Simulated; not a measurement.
## ZrC (model cell, started as zinc blende): vibrational entropy S against temperature, fitted and tested on a withheld row

The structure was built from a prototype and need not be the compound's stable phase.

System: ZrC (model cell, started as zinc blende), 1 Zr and 1 C in the cell, space group F-43m. Cell as run: a = 3.600, b = 3.600, c = 3.600 Å, angles 60.0, 60.0, 60.0°, 2 atoms. From the study “ZrC (model cell, started as zinc blende): phonons and vibrational spectra”.

Method: DFT PBE, scalar-relativistic, plane waves, PAW. Settings shared by all rows: cutoff 420 eV, 12×12×12 k-mesh, 4×4×4 q-mesh, fixed occupations. The program's warnings: phonon interpolation lacks quadrupole term. Without the field, the optical modes at Γ form one degenerate level at 512 cm⁻¹. With the macroscopic field of the longitudinal modes the top of the zone-centre spectrum lies at 598 cm⁻¹, against 512 cm⁻¹ without it. The tensors are the static, non-resonant ones, while 532 nm light (2.33 eV) lies above the computed gap.

Harmonic thermodynamic functions per atom, from the density of states. Interpolated from a 4×4×4 q mesh.

The table, with one value held back:

```
temperature (K)  vibrational entropy S (J/mol-atom/K)
              0                                  0.00
             50                                  1.38
            100                                  5.31
            200                                 13.44
            300                                 20.49
            400                                 26.36
            500                                 31.26
            600                                 35.44
            700                                     ?
            800                                 42.23
            900                                 45.06
           1000                                 47.61
```

What vibrational entropy S should the row at temperature = 700 K hold? Fit a suitable law to the other rows.

**Law.** At high temperature the harmonic entropy is S = 3R [ln(T/θ₀) + 1] + b/T², with kθ₀ the geometric mean of ħω, so S − 3R ln T is a straight line in 1/T² (3R = 24.943 J/(mol K), T in K). Only rows from 300 K up are used. In symbols, S − 3R ln T = c0 + c1 (10⁴/T²), with vibrational entropy S in J/mol-atom/K.

**Fit.** Least squares on 7 rows: the means are 0.0399084 for 10⁴/T² and -123.794 for S − 3R ln T; the sums about the means are Sxx = 0.00797109 and Sxy = 0.230035. So c1 = Sxy/Sxx = 28.8587 and c0 = -123.794 − c1 × 0.0399084 = -124.946.

```
temperature (K)    10⁴/T²  S − 3R ln T  computed     fit  computed − fit
            300   0.11111    -121.7817     20.49  20.532          -0.042
            400    0.0625    -123.0875     26.36  26.305           0.055
            500      0.04    -123.7535     31.26  31.222           0.038
            600  0.027778    -124.1212     35.44  35.417           0.023
            800  0.015625    -124.5069     42.23  42.242          -0.012
            900  0.012346    -124.6149     45.06  45.085          -0.025
           1000      0.01    -124.6929     47.61  47.645          -0.035
```

The intercept is 3R (1 − ln θ₀), so θ₀ = exp(1 − c0/3R) = 407 K, or 283 cm⁻¹.

**Prediction.** At temperature = 700 K, 10⁴/T² = 0.020408, the fit gives S − 3R ln T = -124.3571, so the law predicts 39.049 J/mol-atom/K. The computed value is 39.05 J/mol-atom/K, within one unit of its last digit of the prediction. The row lies between fitted rows, so this is an interpolation.

The run (DFPT phonons, PBE, ZrC, 2 atoms, k-mesh 12×12×12, cutoff 420 eV, q-mesh 4×4×4) took 2.4 min on 4 threads of Arm Neoverse V1, shared host.

[Logs are printed without paths, hosts, clocks, repeated set-up lines and the standing remarks that a program may print on its own settings, such as how far it seeks lower states.]

[Hosts, paths, dates, database ids (printed as entryN), source tags and the programs' standing remarks are cut or masked in the printed files.]
